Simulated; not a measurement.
# How Ni(100) screens a field

Wanted: the response of a Ni(100) slab to a perpendicular field.

Method: plane-wave DFT, LDA, built-in PAW.

Most raw output is cut from this account.

## Step 1: Starting point

The cell holds 6 atoms: 6 Ni. Its edges and angles: a = 2.489 Å, b = 2.489 Å, c = 26.800 Å, α = 90.0°, β = 90.0°, γ = 90.0°. Vacuum lies along c.

## Step 2: Single point, field 0

A sawtooth potential applies the field, turning back in the middle of the vacuum. With the dipole correction the typed value is the field outside the slab. The induced dipole is small, so the SCF threshold is tight.

File input.yaml:

```yaml
crystal:
  lattice:
    - [2.4890158698, 0.0, 0.0]
    - [0.0, 2.4890158698, 0.0]
    - [0.0, 0.0, 26.8]
  atoms:
    - { symbol: Ni, position: [0.5, 0.5, 0.3358208955], spin: 0.7 }
    - { symbol: Ni, position: [0.0, 0.0, 0.4014925373], spin: 0.7 }
    - { symbol: Ni, position: [0.5, 0.5, 0.4671641791], spin: 0.7 }
    - { symbol: Ni, position: [0.0, 0.0, 0.5328358209], spin: 0.7 }
    - { symbol: Ni, position: [0.5, 0.5, 0.5985074627], spin: 0.7 }
    - { symbol: Ni, position: [0.0, 0.0, 0.6641791045], spin: 0.7 }
magnetization:
  spin_polarized: true
kpoints:
  mp_grid: { grid: [20, 20, 1] }
hamiltonian:
  xc: lda
scf:
  occupations: { method: fermi_dirac, width: 0.1 }
  convergence: { dr2_threshold: 1.0e-10 }
efield:
  axis: 3
  dipole_correction: true
  ramp_position: 0.97
  ramp_width: 0.06
  amplitude: 0
output:
  forces: true
  write_potential: true
  write_density: true
  volumetric_format: npy
```

Started as:

```sh
$ dft run input.yaml --threads 4 --pin off --max-ram 6144MiB --backend cpu --events-out ev --progress --plain --runs-dir out
```

The job ended after 3.8 min (4 threads of Arm Neoverse N1, shared host; peak memory 1.2 GiB).

This step gave:

```
energy at zero smearing   : -34637.6791 eV
total moment              : 3.857 μB
site moments              : 0.7304, 0.6487, 0.6333, 0.6333, 0.6487, 0.7304 μB
work function, upper face : 5.267 eV
dipole along the normal   : 1.43e-6 e·Å
```

Running mean over 1.76 Å of the planar mean; the ramp of the sawtooth is left out. Table of electron's electrostatic potential energy less the Fermi level by z:

z (Å), electron's electrostatic potential energy less the Fermi level (eV) and a bar from the least value:
```
      3.5        5.3 ##############################
      4.0        5.3 ##############################
      4.5        5.3 ##############################
      5.0        5.3 ##############################
      5.5        5.3 ##############################
      6.0        5.2 ##############################
      6.5        5.1 ##############################
      7.0        4.8 #############################
      7.5        3.3 ##########################
      8.0       -1.4 #################
      8.5       -7.2 ######
      9.0       -9.7 #
      9.5      -10.0 
     10.0      -10.0 
     10.5      -10.1 
     11.0      -10.1 
     11.5      -10.1 
     12.0      -10.1 
     12.5      -10.1 
     13.0      -10.1 
     13.5      -10.1 
     14.0      -10.1 
     14.5      -10.1 
     15.0      -10.1 
     15.5      -10.1 
     16.0      -10.1 
     16.5      -10.1 
     17.0      -10.0 
     17.5       -9.9 
     18.0       -9.1 ##
     18.5       -5.1 ##########
     19.0        0.9 #####################
     19.5        4.2 ############################
     20.0        5.0 #############################
     20.5        5.2 ##############################
     21.0        5.2 ##############################
     21.5        5.3 ##############################
     22.0        5.3 ##############################
     22.5        5.3 ##############################
     23.0        5.3 ##############################
     23.5        5.3 ##############################
```

Site moment by atom:

| atom | site moment (μB) |
| --- | --- |
| Ni1 | 0.730 |
| Ni2 | 0.649 |
| Ni3 | 0.633 |
| Ni4 | 0.633 |
| Ni5 | 0.649 |
| Ni6 | 0.730 |

Force by atom:

| atom | x (eV/Å) | y (eV/Å) | z (eV/Å) | size |
| --- | --- | --- | --- | --- |
| Ni1 | 0.000 | 0.000 | 0.977 | 0.977 |
| Ni2 | 0.000 | 0.000 | -0.355 | 0.355 |
| Ni3 | 0.000 | 0.000 | 0.022 | 0.022 |
| Ni4 | 0.000 | 0.000 | -0.022 | 0.022 |
| Ni5 | 0.000 | 0.000 | 0.355 | 0.355 |
| Ni6 | 0.000 | 0.000 | -0.977 | 0.977 |

The work function of the upper face is 5.27 eV.

## Step 3: Single point, field 0.05 V/Å

input.yaml, as its differences from that of step 2:

```diff
@@ -26,3 +26,3 @@
   ramp_width: 0.06
-  amplitude: 0
+  amplitude: 0.05
 output:
```

Wall time 3.9 min (4 threads); peak memory 1.2 GiB; 15 min of CPU time.

The dipole is 0.0204 e·Å.

## Step 4: Single point, field -0.05 V/Å

input.yaml, as its differences from that of step 3:

```diff
@@ -26,3 +26,3 @@
   ramp_width: 0.06
-  amplitude: 0.05
+  amplitude: -0.05
 output:
```

Run time: 4.9 min. Hardware: 4 threads; peak memory 1.2 GiB; 19 min of CPU time.

The dipole is -0.0204 e·Å.

## Step 5: Atoms held, field 0.1 V/Å

input.yaml, as its differences from that of step 4:

```diff
@@ -26,3 +26,3 @@
   ramp_width: 0.06
-  amplitude: -0.05
+  amplitude: 0.1
 output:
```

Run time: 3.8 min. Hardware: 4 threads; peak memory 1.2 GiB.

The dipole is 0.0408 e·Å.

## Step 6: Atoms held, field -0.1 V/Å

input.yaml, as its differences from that of step 5:

```diff
@@ -26,3 +26,3 @@
   ramp_width: 0.06
-  amplitude: 0.1
+  amplitude: -0.1
 output:
```

The job ended after 4.1 min (4 threads; peak memory 1.2 GiB; 16 min of CPU time).

The dipole is -0.0408 e·Å.

## Step 7: Single point, field 0.2 V/Å

input.yaml, as its differences from that of step 6:

```diff
@@ -26,3 +26,3 @@
   ramp_width: 0.06
-  amplitude: -0.1
+  amplitude: 0.2
 output:
```

Wall time 5.8 min (4 threads); peak memory 1.2 GiB.

The dipole is 0.0817 e·Å.

## Step 8: Single point, field -0.2 V/Å

input.yaml, as its differences from that of step 7:

```diff
@@ -26,3 +26,3 @@
   ramp_width: 0.06
-  amplitude: 0.2
+  amplitude: -0.2
 output:
```

Elapsed: 5.1 min, on 4 threads; peak memory 1.2 GiB; 16 min of CPU time.

The dipole is -0.0817 e·Å.

## Step 9: Single point, field 0.4 V/Å

input.yaml, as its differences from that of step 8:

```diff
@@ -26,3 +26,3 @@
   ramp_width: 0.06
-  amplitude: -0.2
+  amplitude: 0.4
 output:
@@ -32 +32,2 @@
   volumetric_format: npy
+  elf: true
```

Run time: 4.5 min. Hardware: 4 threads; peak memory 1.2 GiB; 17 min of CPU time.

Running mean over 1.76 Å of the planar mean, with the applied field; the ramp of the sawtooth is left out. Electron's electrostatic potential energy less the Fermi level against z:

| z (Å) | electron's electrostatic potential energy less the Fermi level (eV) |
| --- | --- |
| 3.5 | 3.71 |
| 4.0 | 3.91 |
| 4.5 | 4.11 |
| 5.0 | 4.31 |
| 5.5 | 4.50 |
| 6.0 | 4.66 |
| 6.5 | 4.75 |
| 7.0 | 4.56 |
| 7.5 | 3.20 |
| 8.0 | -1.43 |
| 8.5 | -7.16 |
| 9.0 | -9.65 |
| 9.5 | -9.99 |
| 10.0 | -10.0 |
| 10.5 | -10.1 |
| 11.0 | -10.1 |
| 11.5 | -10.1 |
| 12.0 | -10.1 |
| 12.5 | -10.1 |
| 13.0 | -10.1 |
| 13.5 | -10.1 |
| 14.0 | -10.1 |
| 14.5 | -10.1 |
| 15.0 | -10.1 |
| 15.5 | -10.1 |
| 16.0 | -10.1 |
| 16.5 | -10.1 |
| 17.0 | -10.0 |
| 17.5 | -9.93 |
| 18.0 | -9.13 |
| 18.5 | -5.05 |
| 19.0 | 0.932 |
| 19.5 | 4.36 |
| 20.0 | 5.29 |
| 20.5 | 5.67 |
| 21.0 | 5.92 |
| 21.5 | 6.13 |
| 22.0 | 6.34 |
| 22.5 | 6.54 |
| 23.0 | 6.74 |
| 23.5 | 6.94 |

The dipole is 0.163 e·Å.

## Step 10: The response

This step: plane-wave DFT, LDA, built-in PAW; screening of a field by a metal slab.

The dipoles give the slope, and the difference of two potentials shows where the field is screened.

Numbers from this step:

- equivalent conductor thickness p/(ε₀AE): 11.93 Å
- distance between the outer atoms: 8.800 Å
- inner field over outer field: -7.38e-4
- image plane, upper face: 1.543 Å
- induced electrons on the upper face over ε₀E: -1.003
- image plane, lower face: 1.543 Å
- induced electrons on the lower face over ε₀E: 1.003

Dipole of the cell against applied field:

| applied field (V/Å) | dipole of the cell (e·Å) |
| --- | --- |
| -0.200 | -0.0817 |
| -0.100 | -0.0408 |
| -0.050 | -0.0204 |
| 0.000 | 1.4e-6 |
| 0.050 | 0.0204 |
| 0.100 | 0.0408 |
| 0.200 | 0.0817 |
| 0.400 | 0.163 |

The total moment stays at 3.86 μB for applied field from -0.2 to 0.4 V/Å.

Local field over the applied field, running mean. From the potentials at -0.05 and 0.05 V/Å; running mean over 1.76 Å. The local field over applied field by z:

z (Å), local field over applied field and a bar from the least value:
```
      4.5      0.998 ##############################
      5.0      0.993 ##############################
      5.5      0.980 #############################
      6.0      0.949 #############################
      6.5      0.878 ##########################
      7.0      0.738 ######################
      7.5      0.515 ################
      8.0      0.269 ########
      8.5      0.082 ###
      9.0     -0.009 
      9.5     -0.013 
     10.0     -0.002 
     10.5      0.001 #
     11.0      0.000 #
     11.5     -0.001 #
     12.0      0.000 #
     12.5      0.000 #
     13.0     -0.001 #
     13.5     -0.001 #
     14.0     -0.001 #
     14.5      0.000 #
     15.0      0.000 #
     15.5      0.000 #
     16.0      0.001 #
     16.5      0.001 #
     17.0     -0.006 
     17.5     -0.018 
     18.0      0.014 #
     18.5      0.147 #####
     19.0      0.363 ###########
     19.5      0.613 ###################
     20.0      0.803 ########################
     20.5      0.913 ###########################
     21.0      0.965 #############################
     21.5      0.987 ##############################
     22.0      0.995 ##############################
     22.5      0.998 ##############################
```

The induced electron density oscillates, so the rows of the table below give means over windows of 0.5 Å about each position, cut where the curve ends. Its maxima inside the range that stand out by 2 % of the span (Å: e/Å³ per V/Å): 7.89: 0.00398, 9.08: 1.4e-4, 10.42: 1.4e-4, 17.57: 5.0e-4, 18.02: 8.6e-4. Its minima: 8.78: -8.6e-4, 9.23: -5.0e-4, 16.38: -1.4e-4, 17.72: -1.4e-4, 18.91: -0.00398.

Electrons, planar mean, per unit field. Table of induced electron density by z; means over each step:

z (Å), induced electron density (e/Å³ per V/Å) and a bar from the least value:
```
      4.5    0.00002 ###############
      5.0    0.00005 ###############
      5.5    0.00015 ################
      6.0    0.00037 ################
      6.5    0.00091 ###################
      7.0    0.00188 ######################
      7.5    0.00319 ############################
      8.0    0.00377 ##############################
      8.5    0.00119 ####################
      9.0   -0.00023 ##############
      9.5   -0.00027 ##############
     10.0   -0.00007 ###############
     10.5    0.00008 ###############
     11.0    0.00004 ###############
     11.5   -0.00004 ###############
     12.0   -0.00001 ###############
     12.5    0.00000 ###############
     13.0    0.00004 ###############
     13.5   -0.00001 ###############
     14.0   -0.00003 ###############
     14.5   -0.00001 ###############
     15.0    0.00004 ###############
     15.5    0.00001 ###############
     16.0   -0.00004 ###############
     16.5   -0.00007 ###############
     17.0    0.00013 ################
     17.5    0.00028 ################
     18.0    0.00018 ################
     18.5   -0.00264 #####
     19.0   -0.00378 
     19.5   -0.00267 ####
     20.0   -0.00144 #########
     20.5   -0.00064 ############
     21.0   -0.00026 ##############
     21.5   -0.00010 ###############
     22.0   -0.00003 ###############
     22.5   -0.00001 ###############
```

By hand: between -0.05 and 0.05 V/Å the dipole changes by 0.04083 e·Å, a slope of 0.4083 e·Å²/V. A perfect conductor of thickness t has p = ε₀AEt, so t = 180.95 × 0.4083 / 6.195 = 11.93 Å (e/ε₀ = 180.95 V·Å, A in Å²). Less the 8.80 Å between the outer atoms, and halved, that puts each image plane 1.56 Å out.

The induced dipole is that of a conductor 11.93 Å thick.

## Step 11: A changed input

This step: plane-wave DFT, LDA, built-in PAW.

An input spoilt on purpose, to show how the run answers: it repeats the earlier run at 0.05 V/Å with basis.ecutrho_ratio to 0, and scf.max_iter set to 75.

input.yaml, as its differences from that of step 9:

```diff
@@ -21,2 +21,3 @@
   convergence: { dr2_threshold: 1.0e-10 }
+  max_iter: 75
 efield:
@@ -26,3 +27,3 @@
   ramp_width: 0.06
-  amplitude: 0.4
+  amplitude: 0.05
 output:
@@ -32,2 +33,3 @@
   volumetric_format: npy
-  elf: true
+basis:
+  ecutrho_ratio: 0
```

Run time: 0.15 s. Hardware: 4 threads; peak memory 0.073 GiB.

The program refused the input before any cycle.

The program's message: “Error: invalid value for `basis.ecutrho_ratio`: must be in [1, 1024]; got 0”

The fault put into the input: a density cutoff under four times the waves'.

## Step 12: Varying the input

An input spoilt on purpose, to show how the run answers: it repeats the earlier run at 0.05 V/Å with efield.ramp_position from 0.97 to 0.475, and scf.max_iter set to 80.

input.yaml, as its differences from that of step 11:

```diff
@@ -21,3 +21,3 @@
   convergence: { dr2_threshold: 1.0e-10 }
-  max_iter: 75
+  max_iter: 80
 efield:
@@ -25,3 +25,3 @@
   dipole_correction: true
-  ramp_position: 0.97
+  ramp_position: 0.475
   ramp_width: 0.06
@@ -33,3 +33 @@
   volumetric_format: npy
-basis:
-  ecutrho_ratio: 0
```

It took 0.44 s on 4 threads; peak memory 0.65 GiB.

The program refused the input before any cycle.

The program's message: “Error: efield: ion 2 (Ni) at fractional coordinate 0.4672 along the field axis lies inside the sawtooth ramp with 2 of the planes that the density is read on at each end, [0.4639, 0.5461] — the ramp m …”

The fault put into the input: the ramp among the atoms.

## Step 13: Summary of results

| Quantity | Value |
| --- | --- |
| work function | 5.27 eV |
| image plane, upper face | 1.54 Å |
| induced electrons on the upper face over ε₀E | -1.00 |
| equivalent conductor thickness p/(ε₀AE) | 11.9 Å |
| inner field over outer field | -7.4e-4 |

The induced charge has its centre 1.54 Å outside the outermost atoms; this is the plane from which a capacitor's gap or an image potential counts. The equivalent conductor thickness exceeds the distance between the outer atoms by 3.13 Å, about the sum of the two image-plane distances. In the middle of the slab the field is screened to under 0.5 % of its outer value. The atoms are held at bulk positions with the tabulated experimental lattice constant. The magnetic order is the one reached from the typed start; other orders were not compared.

[Logs are printed without paths, hosts, clocks, repeated set-up lines and the standing remarks that a program may print on its own settings, such as how far it seeks lower states.]

[Hosts, paths, dates, database ids (printed as entryN), source tags and the programs' standing remarks are cut or masked in the printed files.]

[Maps of the electrostatic potential energy from the program leave out the sawtooth potential of an applied field or a dipole correction, so their vacuum need not be flat; planar profiles and work functions include it.]
